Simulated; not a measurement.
# HfSi (model cell, started as CsCl type): phonon inputs changed

Wanted: the effect of changed and faulty phonon settings on HfSi (model cell, started as CsCl type).

Calculated with an electronic-structure code; DFT LDA, scalar-relativistic, plane waves, PAW.

The structure was built from a prototype and need not be the compound's stable phase.

## 1. Starting point

It takes space group Pm-3m (No. 221, cubic). The conventional cell has a = 3.223 Å, b = 3.223 Å, c = 3.223 Å, α = 90.00°, β = 90.00°, γ = 90.00°. Hf has 8 Si at 2.79 Å nearest. Si has 8 Hf at 2.79 Å nearest. Farther neighbours are not listed.

## 2. Zone-centre response

The cell comes from relaxations at this level that are not shown. The zone centre comes first: it holds the modes that light can see, as far as symmetry allows. No field response is asked, since the mesh shows no gap.

The input, input.yaml:

```yaml
crystal:
  lattice:
    - [3.2232760924, 0.0, 0.0]
    - [0.0, 3.2232760924, 0.0]
    - [0.0, 0.0, 3.2232760924]
  atoms:
    - { symbol: Hf, position: [0.0, 0.0, 0.0] }
    - { symbol: Si, position: [0.5, 0.5, 0.5] }
kpoints:
  mp_grid: { grid: [16, 16, 16] }
hamiltonian:
  xc: lda
scf:
  occupations: { method: methfessel_paxton, width: 0.2 }
output:
  eigenvalues: true
phonons:
  method: dfpt
```

On the command line:

```sh
> dft run input.yaml --threads 4 --pin off --max-ram 7168MiB --backend cpu --events-out ev --progress --plain --runs-dir out
```

Numbers of over 12 decimals in the logs are rounded to 6 here.

The program printed:

```text
Engine: dft, aarch64-unknown-linux-gnu
Pseudopotentials: kind: paw
Pseudopotential: Hf, paw, valence charge 26, recommended cutoff 420 eV (normal), Hf.paw
Pseudopotential: Si, paw, valence charge 4, recommended cutoff 420 eV (normal), Si.paw
Functional definition: SPW92
  exchange = slater_x
  correlation = pw_c
Crystal: 2 atoms, lattice volume = 33.488 Å³
Basis set: ecut = 420 eV, 691 PW (Γ), exchange–correlation on 48×48×48 points (8 copies of the dense FFT grid, shifted against one another)
Bands: 19, of which v1, the nominal top of the filled ones, is band 15 counted from 1 (14 counted from 0)
Symmetry: 48 space group operations
k-points: 405 of 4096 (irreducible under 8 space group operations, time reversal used)
Non-local potential: Hf, projectors of the file, l = 0: 3, l = 1: 2, l = 2: 2, l = 3: 3
Non-local potential: Si, projectors of the file, l = 0: 2, l = 1: 2, l = 2: 2
PAW form: soft (Blöchl's): semilocal exchange-correlation on the pseudo side does not see the compensation charge
PAW frozen core: Hf, regenerated for the run's functional, and the local potential with it (the file was generated under x = pbe(κ = 0.804, μ = 0.219515), c = pbe(β = 0.066725))
PAW frozen core: Si, regenerated for the run's functional, and the local potential with it (the file was generated under x = pbe(κ = 0.804, μ = 0.219515), c = pbe(β = 0.066725))
PAW one-centre angular grid: Hf, 590 points (default); XC on 64 Gauss nodes
PAW one-centre angular grid: Si, 110 points (default); XC on 64 Gauss nodes
Initial density: superposition of atomic densities (neutral atoms: chi_scale 0, normalization atom), corrected by the library's trained network
Initial wavefunctions: pseudopotential atomic-orbital guess
Functional: x = slater, c = lda
SCF iter   1: F=—  HF=-16086.157877 eV  |F-HF|=—  |Δ(HF+E_count)|=         —  Δρ=7.52e-3  dr2=2.16e-2  ethr=1.77e-3  ⟨swp⟩=4.9  Hψ=32208  notcnv=0
preconditioner: auto → none  [metal: Δε(μ)=0.015 eV  Ē_g=16.642 eV  σ=0.200 eV  W_gap=0.06  n_scr=6 (ndim 8)  ℏωp=34.0 eV  f_vac=0.000  D(μ)=2.45/eV (n_scr^D=26)  sad-step TF]
SCF iter   2: F=—  HF=-16086.154139 eV  |F-HF|=—  |Δ(HF+E_count)|=   3.74e-3  S|Δr|=    0.00e0  Δρ=4.27e-3  dr2=6.05e-3  ethr=7.20e-5  ⟨swp⟩=1.0  Hψ=11005  notcnv=0
SCF iter   3: F=—  HF=-16086.153338 eV  |F-HF|=—  |Δ(HF+E_count)|=   8.01e-4  S|Δr|=    0.00e0  Δρ=1.07e-3  dr2=2.74e-4  ethr=2.02e-5  ⟨swp⟩=2.0  Hψ=12150  notcnv=0
SCF iter   4: F=—  HF=-16086.152696 eV  |F-HF|=—  |Δ(HF+E_count)|=   6.43e-4  S|Δr|=    0.00e0  Δρ=2.79e-4  dr2=2.24e-5  ethr=9.12e-7  ⟨swp⟩=2.1  Hψ=13848  notcnv=0  defer=1
SCF iter   5: F=—  HF=-16086.152701 eV  |F-HF|=—  |Δ(HF+E_count)|=   4.90e-6  S|Δr|=    0.00e0  Δρ=7.25e-5  dr2=1.20e-6  ethr=7.45e-8  ⟨swp⟩=2.0  Hψ=13808  notcnv=0  defer=1
SCF iter   6: F=—  HF=-16086.152702 eV  |F-HF|=—  |Δ(HF+E_count)|=   1.94e-6  S|Δr|=    0.00e0  Δρ=1.81e-5  dr2=1.88e-7  ethr=4.01e-9  ⟨swp⟩=2.0  Hψ=13901  notcnv=0  defer=1
SCF iter   7: F=—  HF=-16086.152702 eV  |F-HF|=—  |Δ(HF+E_count)|=   4.66e-8  S|Δr|=    0.00e0  Δρ=1.01e-6  dr2=2.06e-10  ethr=6.25e-10  ⟨swp⟩=2.0  Hψ=9411  notcnv=0  defer=1
SCF iter   8: F=-16086.152702 eV  HF=-16086.152702 eV  |F-HF|=1.09e-11  |Δ(HF+E_count)|=  1.20e-10  S|Δr|=    0.00e0  Δρ=1.64e-7  dr2=5.67e-12  ethr=1.00e-12  ⟨swp⟩=6.1  Hψ=39464  notcnv=0
the search or the solves at the SCF's close seem to have found levels that the self-consistency loop had missed (the run counts 2). By its estimate they hold under 1e-12 electrons; where the run keeps them, the occupations were computed again with them
SCF 1 converged in 8 iterations: F = -16086.152702 eV  dr2 = 5.67e-12
  greatest PAW one-centre occupation: 0.998 electrons in one spin orbital (limit 2), on the Hf atom at site 0 (counted from 0), in its partial waves of l = 3
DFPT response loops at Γ: preconditioner auto → Kerker (q_TF=auto, 2.679 Å⁻¹) (partly filled bands, converged f_vac=0.000); β = 1.00, the filter's whole step (`scf.mixing.beta` (0.50) is not read by the response loops under this deck's `scf.mixing.preconditioner`; to damp them name `kerker` or `kerker_dos`, under which they read `scf.mixing.beta`, and type it under 1.00, their step now; both keys bind the ground state too); Broyden in place of MSR1
SCF converged after 8 iterations
Stability not checked: this state was not tested for a lower state beside it, because cold or Methfessel-Paxton smearing, or corrected tetrahedra, fill the levels in a way that the test cannot read (fill_not_monotonic; see scf.lower_state_search)
Free energy (F): -16086.152702 eV
Harris-Foulkes:  -16086.152702 eV  (|F-HF|=1.09e-11)
Internal energy: -16086.150960 eV  (E = F + TS)
E sigma→0 (E₀):  -16086.152267 eV
Entropy (-TS):   -0.001742 eV (-0.871 meV/atom)
Fermi energy:    17.583675 eV
--- Per-component energies (eV) ---
  E_band       = 28.411660
  E_kinetic    = 469.911748
  E_local      = -5805.736522  (includes V_loc(G=0)·N_el)
  E_nonlocal   = -1205.681736
  E_hartree    = 2737.794203
  E_xc         = -354.769985
  E_vxc        = -316.857872  (∫ρ·V_xc dr)
  E_paw        = -7171.960494  (= ΣΔE_a)
  E_vpaw       = 1411.187407  (= ΣTr[D̂ρ^β])
  E_aug_tail   = 0.000005  (compensation charges beyond the density's cutoff)
  E_ewald      = -4758.249752
  E_core_change = 2.541573  (= ΣΔE_core)
  E_smearing   = -0.001742  (= −TS)
  E_closure    = 0.000000  (closes the sum)
  Σ components = -16086.152702   (vs F -16086.152702, Δ=0.00e0)
--- Band table (eV; the first three rows and the last of 405) ---
  k-point 0: bands = [... 11 lower, 6.2285, 15.5915, 15.5915, 19.7303, 19.7303, 19.7303, 21.3995, 21.3995]
  k-point 1: bands = [... 11 lower, 6.2994, 15.5332, 15.6302, 19.4901, 19.4901, 19.5994, 21.4222, 21.6594]
  k-point 2: bands = [... 11 lower, 6.5086, 15.2948, 15.7438, 19.0018, 19.0018, 19.4196, 21.4877, 22.2123]
  k-point 404: bands = [... 11 lower, 12.8150, 12.8150, 12.8150, 13.3304, 21.2456, 21.2456, 21.2456, 24.0866]
--- Phonons (Γ-DFPT): 2 representative perturbations + reference, on 405 of 4096 k-points (Σ response iterations 6) ---
  k mesh reduced under 8 symmetry operations, with k and −k counted as one. Each operation leaves every solved perturbation unchanged. A smaller set is not used because it would not reduce the number of displacements times k-points to solve
  ASR residual: 6.639e-5 → 0.000e0 eV/Å²; symmetrization residual: 8.568e-7 eV/Å²
  ASR residual per site (eV/Å²): 6.64e-5 9.18e-6
  Γ frequencies (cm⁻¹): 0.00 0.00 0.00 224.55 224.55 224.55
  non-analytic LO–TO correction: not included (Born effective charges unavailable; polar crystals: no LO–TO splitting at Γ)
```

The job ended after 15 s (4 threads of Arm Neoverse V2, shared host; peak memory 1 GiB).

The column dr2 measures how far the density is from self-consistency, as an energy; F and HF (Harris–Foulkes) agree once it is small.

This step gave:

- volume per atom: 16.74 Å³
- gap on the k-mesh: 0 eV
- sum-rule residual before enforcement: 6.64e-5 eV/Å²
- point group: m-3m
- highest optical mode at the zone centre (no LO-TO term): 224.6 cm⁻¹
- lowest optical zone-centre mode: 224.6 cm⁻¹

Patterns of degenerate modes are one choice out of their space. The modes at Γ (shares of kinetic energy by element, %):

| mode | frequency (cm⁻¹) | symmetry | Hf % | Si % |
| --- | --- | --- | --- | --- |
| 1 | 0.0 | acoustic | 86 | 14 |
| 2 | 0.0 | acoustic | 86 | 14 |
| 3 | 0.0 | acoustic | 86 | 14 |
| 4 | 224.6 | T1u | 14 | 86 |
| 5 | 224.6 | T1u | 14 | 86 |
| 6 | 224.6 | T1u | 14 | 86 |

Displacements in mode 4 (224.6 cm⁻¹), the largest set to 1:
```
Hf1  0.00 -0.16  0.00
Si2  0.00  1.00  0.00
```

Before it was imposed, the acoustic sum rule was missed by 6.6e-5 eV/Å². Small misses are needed for a sound result but don't prove that mesh and cutoff are converged. The lowest optical mode is real, 225 cm⁻¹.

## 3. Phonons on a q mesh

Stability and thermal properties need the whole zone. Linear response on a 4×4×4 q mesh gives force constants as far as a supercell of that size would.

input.yaml, as its differences from that of step 2:

```diff
@@ -18 +18,8 @@
   method: dfpt
+  qmesh: [4, 4, 4]
+  temperatures: { t_max: 1000, t_step: 50 }
+  qpath:
+    path:
+      - [[0.0, 0.0, 0.0], [0.0, 0.5, 0.0], [0.5, 0.5, 0.0], [0.0, 0.0, 0.0], [0.5, 0.5, 0.5], [0.0, 0.5, 0.0]]
+      - [[0.5, 0.5, 0.5], [0.5, 0.5, 0.0]]
+    npoints: 10
```

The program printed:

```text
[...]
Crystal: 2 atoms, lattice volume = 33.488 Å³
Basis set: ecut = 420 eV, 691 PW (Γ), exchange–correlation on 48×48×48 points (8 copies of the dense FFT grid, shifted against one another)
Bands: 19, of which v1, the nominal top of the filled ones, is band 15 counted from 1 (14 counted from 0)
Symmetry: 48 space group operations
k-points: 165 of 4096
[...]
SCF iter   1: F=—  HF=-16086.157872 eV  |F-HF|=—  |Δ(HF+E_count)|=         —  Δρ=7.52e-3  dr2=2.16e-2  ethr=1.77e-3  ⟨swp⟩=4.9  Hψ=13126  notcnv=0
[...]
SCF iter   8: F=-16086.152702 eV  HF=-16086.152702 eV  |F-HF|=5.46e-12  |Δ(HF+E_count)|=  1.36e-10  S|Δr|=    0.00e0  Δρ=1.63e-7  dr2=5.43e-12  ethr=1.00e-12  ⟨swp⟩=4.4  Hψ=17026  notcnv=0
[...]
SCF 1 converged in 8 iterations: F = -16086.152702 eV  dr2 = 5.43e-12
[...]
iter 1 solved again at ethr=3.74e-9 eV; its pass at ethr=3.10e-3 eV (dr2=1.12e-6 eV) is discarded
SCF iter   1: F=—  HF=-16086.152702 eV  |F-HF|=—  |Δ(HF+E_count)|=         —  Δρ=1.60e-7  dr2=3.93e-12  ethr=3.74e-9  ⟨swp⟩=4.0  Hψ=23700  notcnv=0
eigensolver tolerance schedule: the retry pair's looser diagonalisation over-reported the residual by 286103.60 of it (diagonalisation noise at 0.53 of the residual, at the tolerance the schedule requests for it); recorded, not acted on — ethr = c·dr2/N_el stays at c = 1.0e-1
[...]
SCF iter   2: F=-16086.152702 eV  HF=-16086.152702 eV  |F-HF|=5.46e-12  |Δ(HF+E_count)|=  8.20e-10  S|Δr|=    0.00e0  Δρ=5.69e-8  dr2=3.68e-13  ethr=1.00e-12  ⟨swp⟩=6.4  Hψ=14094  notcnv=0
SCF 2 converged in 2 iterations: F = -16086.152702 eV  dr2 = 3.68e-13
phonons: the bands overlap, so this run is a metal and interpolates without the dipole-dipole term. If the crystal is really an insulator or semiconductor, its LO-TO splitting is missing
NSCF: frozen V_eff on 165 k-points
[...]
DFPT response loops at q = (0, 0, 0) (fractional): preconditioner auto → Kerker (q_TF=auto, 2.679 Å⁻¹) (partly filled bands, converged f_vac=0.000); β = 1.00, the filter's whole step (`scf.mixing.beta` (0.50) is not read by the response loops under this deck's `scf.mixing.preconditioner`; to damp them name `kerker` or `kerker_dos`, under which they read `scf.mixing.beta`, and type it under 1.00, their step now; both keys bind the ground state too); Broyden in place of MSR1
[...]
SCF converged after 8 iterations
[...]
Free energy (F): -16086.152702 eV
[...]
Internal energy: -16086.150960 eV  (E = F + TS)
E sigma→0 (E₀):  -16086.152267 eV
Entropy (-TS):   -0.001742 eV (-0.871 meV/atom)
Fermi energy:    17.583675 eV
[...]
--- Band table (eV; the first three rows and the last of 165) ---
  k-point 0: bands = [... 11 lower, 6.2285, 15.5915, 15.5915, 19.7303, 19.7303, 19.7303, 21.3995, 21.3995]
  k-point 1: bands = [... 11 lower, 6.2994, 15.5332, 15.6302, 19.4901, 19.4901, 19.5994, 21.4222, 21.6594]
  k-point 2: bands = [... 11 lower, 6.5086, 15.2948, 15.7438, 19.0018, 19.0018, 19.4196, 21.4877, 22.2123]
  k-point 164: bands = [... 11 lower, 12.8150, 12.8150, 12.8150, 13.3304, 21.2456, 21.2456, 21.2456, 24.0866]
--- Phonons (Γ-DFPT): 2 representative perturbations + reference (Σ response iterations 6) ---
  ASR residual: 6.300e-5 → 0.000e0 eV/Å²; symmetrization residual: 7.709e-7 eV/Å²
  ASR residual per site (eV/Å²): 6.30e-5 9.51e-6
  Γ frequencies (cm⁻¹): 0.00 0.00 0.00 224.55 224.55 224.55
--- Phonons (arbitrary-q DFPT): 10 irreducible q on the 4×4×4 mesh ---
  q = [0.0000, 0.0000, 0.0000] (star 1, of the zone-centre solve; hermiticity 3.43e-7, symmetrization 1.07e-12): -0.00 0.00 0.00 224.55 224.55 224.55
  q = [0.0000, 0.0000, 0.2500] (star 6, 4 solved perturbations in 4032 linear systems a pass and spin channel, the states on 1296 of 4096 k-point pairs; hermiticity 1.59e-7, symmetrization 2.96e-13): -70.40 -70.40 4.40 223.20 223.20 240.29
[...]
q = [0.0000, 0.2500, -0.5000] (star 12, 6 solved perturbations on 1296 of 4096 k-point pairs; hermiticity 5.68e-8, symmetrization 5.74e-14): -36.29 33.30 52.49 199.83 224.43 234.17
[...]
sum rule: each row above includes the acoustic sum rule's correction from the zone centre's row sums; it moved no ω² by more than (0.31 cm⁻¹)²
  mesh force constants: q→R imaginary residual 6.56e-18; ASR residual 6.300e-5 → 0.000e0 eV/Å²; symmetrization residual 3.553e-15 eV/Å²
  interpolated dispersion: 62 rows × 6 modes
  density of states and harmonic sums: on the 20×20×20 q-mesh, interpolated from the force constants of a 4×4×4 supercell (no non-analytic term)
  largest difference from the sums on the solved wave vectors: F 6.17e-3 eV, S 7.49e-6 and C_V 8.19e-7 eV/K
  zero-point energy: 0.045210 eV/cell   skipped modes (ω ≤ 0): 458, of them read as no rigid motion or as one in doubt: 455 (1.599e0 modes/cell left out, lowest -97.43 cm⁻¹)   left out of the sums: 2.67e-1 of the cell's modes: C_V's classical limit lies that fraction below 3 k_B per atom; for a crystal, a wire or a layer, F and S can be off by more, and a phonons.interpolated_qmesh denser along its periods is the remedy for the sampling
```

Elapsed: 11 min, on 4 threads; peak memory 3.7 GiB; 42 min of CPU time.

This step gave:

```
sum-rule residual before enforcement                    : 6.30e-5 eV/Å²
lowest frequency on the path                            : -97.05 cm⁻¹
highest frequency on the path or at a solved wavevector : 250.2 cm⁻¹
lowest mode on the q mesh (acoustic modes at Γ apart)   : -97.05 cm⁻¹
```

Frequencies (cm⁻¹) solved at each irreducible wavevector; negative means imaginary. Frequencies by wavevector, by row:

```
q in reciprocal lattice units  star  mode 1  mode 2  mode 3  mode 4  mode 5  mode 6
                        0 0 0     1       0       0       0   224.6   224.6   224.6
                     0 0 0.25     6   -70.4   -70.4     4.4   223.2   223.2   240.3
                     0 0 -0.5     3     -68     -68   106.3   195.7   195.7   212.4
                  0 0.25 0.25    12     -97   -43.9      88   199.7   219.4   250.2
                  0 0.25 -0.5    12   -36.3    33.3    52.5   199.8   224.4   234.2
                  0 -0.5 -0.5     3   -89.2   -89.2    31.8   147.6   247.2   247.2
               0.25 0.25 0.25     8   -77.6   -77.6    55.8   179.1   220.2   220.2
               0.25 0.25 -0.5    12   -40.3   -32.3    78.1   192.8   208.2     234
               0.25 -0.5 -0.5     6    49.8    49.8    93.6   182.4   216.7   216.7
               -0.5 -0.5 -0.5     1    98.3    98.3    98.3   152.1   152.1   152.1
```

Symmetry leaves 10 wavevectors to solve. The lowest mode among them, the acoustic zeros apart, lies at q = (0, 0.25, 0.25) and is imaginary, 97.0i cm⁻¹, so the energy falls along it.

## 4. Test: SCF threshold 1e-05 eV

The change under test: SCF threshold 1e-05 eV. Left out, the threshold of a response run is 1e-10 eV or tighter, since second derivatives need a tighter ground state than energies do; the typed value is looser. Against the base run the input also has a 2×2×2 q mesh and a cap on SCF iterations.

input.yaml, as its differences from that of step 3:

```diff
@@ -14,2 +14,4 @@
   occupations: { method: methfessel_paxton, width: 0.2 }
+  max_iter: 60
+  convergence: { dr2_threshold: 1.0e-05 }
 output:
@@ -18,3 +20,3 @@
   method: dfpt
-  qmesh: [4, 4, 4]
+  qmesh: [2, 2, 2]
   temperatures: { t_max: 1000, t_step: 50 }
```

The program printed:

```text
[...]
Crystal: 2 atoms, lattice volume = 33.488 Å³
Basis set: ecut = 420 eV, 691 PW (Γ), exchange–correlation on 48×48×48 points (8 copies of the dense FFT grid, shifted against one another)
Bands: 19, of which v1, the nominal top of the filled ones, is band 15 counted from 1 (14 counted from 0)
Symmetry: 48 space group operations
k-points: 165 of 4096
[...]
SCF iter   1: F=—  HF=-16086.157872 eV  |F-HF|=—  |Δ(HF+E_count)|=         —  Δρ=7.52e-3  dr2=2.16e-2  ethr=1.77e-3  ⟨swp⟩=4.9  Hψ=13126  notcnv=0
[...]
SCF iter   5: F=-16086.152701 eV  HF=-16086.152703 eV  |F-HF|=1.78e-6  |Δ(HF+E_count)|=   6.38e-6  S|Δr|=    0.00e0  Δρ=7.24e-5  dr2=1.21e-6  ethr=3.33e-8  ⟨swp⟩=11.4  Hψ=30417  notcnv=0
SCF 1 converged in 5 iterations: F = -16086.152701 eV  dr2 = 1.21e-6
[...]
SCF iter   2: F=-16086.152702 eV  HF=-16086.152702 eV  |F-HF|=5.72e-8  |Δ(HF+E_count)|=   4.86e-7  S|Δr|=    0.00e0  Δρ=5.34e-5  dr2=3.80e-7  ethr=3.35e-9  ⟨swp⟩=4.9  Hψ=11136  notcnv=0
SCF 2 converged in 2 iterations: F = -16086.152702 eV  dr2 = 3.80e-7
[...]
SCF converged after 5 iterations
[...]
Free energy (F): -16086.152701 eV
[...]
Internal energy: -16086.150957 eV  (E = F + TS)
E sigma→0 (E₀):  -16086.152265 eV
Entropy (-TS):   -0.001744 eV (-0.872 meV/atom)
Fermi energy:    17.583601 eV
[...]
--- Band table (eV; the first three rows and the last of 165) ---
  k-point 0: bands = [... 11 lower, 6.2280, 15.5917, 15.5917, 19.7297, 19.7297, 19.7297, 21.3997, 21.3997]
  k-point 1: bands = [... 11 lower, 6.2989, 15.5333, 15.6303, 19.4896, 19.4896, 19.5988, 21.4223, 21.6595]
  k-point 2: bands = [... 11 lower, 6.5080, 15.2948, 15.7440, 19.0014, 19.0014, 19.4191, 21.4879, 22.2122]
  k-point 164: bands = [... 11 lower, 12.8148, 12.8148, 12.8148, 13.3295, 21.2454, 21.2454, 21.2454, 24.0870]
[...]
ASR residual: 6.793e-2 → 0.000e0 eV/Å²; symmetrization residual: 2.028e-8 eV/Å²
  ASR residual per site (eV/Å²): 6.79e-2 7.23e-3
  Γ frequencies (cm⁻¹): 0.00 0.00 0.00 224.54 224.54 224.54
--- Phonons (arbitrary-q DFPT): 4 irreducible q on the 2×2×2 mesh ---
[...]
interpolated dispersion: 62 rows × 6 modes
[...]
```

It took 1.8 min on 4 threads; peak memory 1.5 GiB.

Numbers from this step:

```yaml
sum_rule_residual_before_enforcement: 0.06793 eV/Å²
lowest_frequency_on_the_path: -89.23 cm⁻¹
highest_frequency_on_the_path_or_at_a_solved_wavevector: 247.2 cm⁻¹
highest_optical_mode_at_the_zone_centre_no_lo_to_term: 224.5 cm⁻¹
lowest_optical_zone_centre_mode: 224.5 cm⁻¹
lowest_mode_on_the_q_mesh_acoustic_modes_at_gamma_apart: -89.23 cm⁻¹
```

Frequencies (cm⁻¹) solved at each irreducible wavevector; negative means imaginary. Frequencies by wavevector, by row:

```csv
q in reciprocal lattice units,star,mode 1,mode 2,mode 3,mode 4,mode 5,mode 6
0 0 0,1,0,0,0,224.5,224.5,224.5
0 0 -0.5,3,-68,-68,106.3,195.7,195.7,212.3
0 -0.5 -0.5,3,-89.2,-89.2,31.7,147.6,247.2,247.2
-0.5 -0.5 -0.5,1,98.3,98.3,98.3,152.1,152.1,152.1
```

Patterns of degenerate modes are one choice out of their space. Modes at Γ, with each element's share of the kinetic energy:

```
mode  frequency (cm⁻¹)  symmetry  Hf %  Si %
   1               0.0  acoustic    86    14
   2               0.0  acoustic    86    14
   3               0.0  acoustic    86    14
   4             224.5       T1u    14    86
   5             224.5       T1u    14    86
   6             224.5       T1u    14    86
```

With SCF threshold 1e-05 eV the modes at Γ move by less than 0.1 cm⁻¹.

[end of part 1 of 2]

[Logs are printed without paths, hosts, clocks, repeated set-up lines and the standing remarks that a program may print on its own settings, such as how far it seeks lower states.]

[Hosts, paths, dates, database ids (printed as entryN), source tags and the programs' standing remarks are cut or masked in the printed files.]
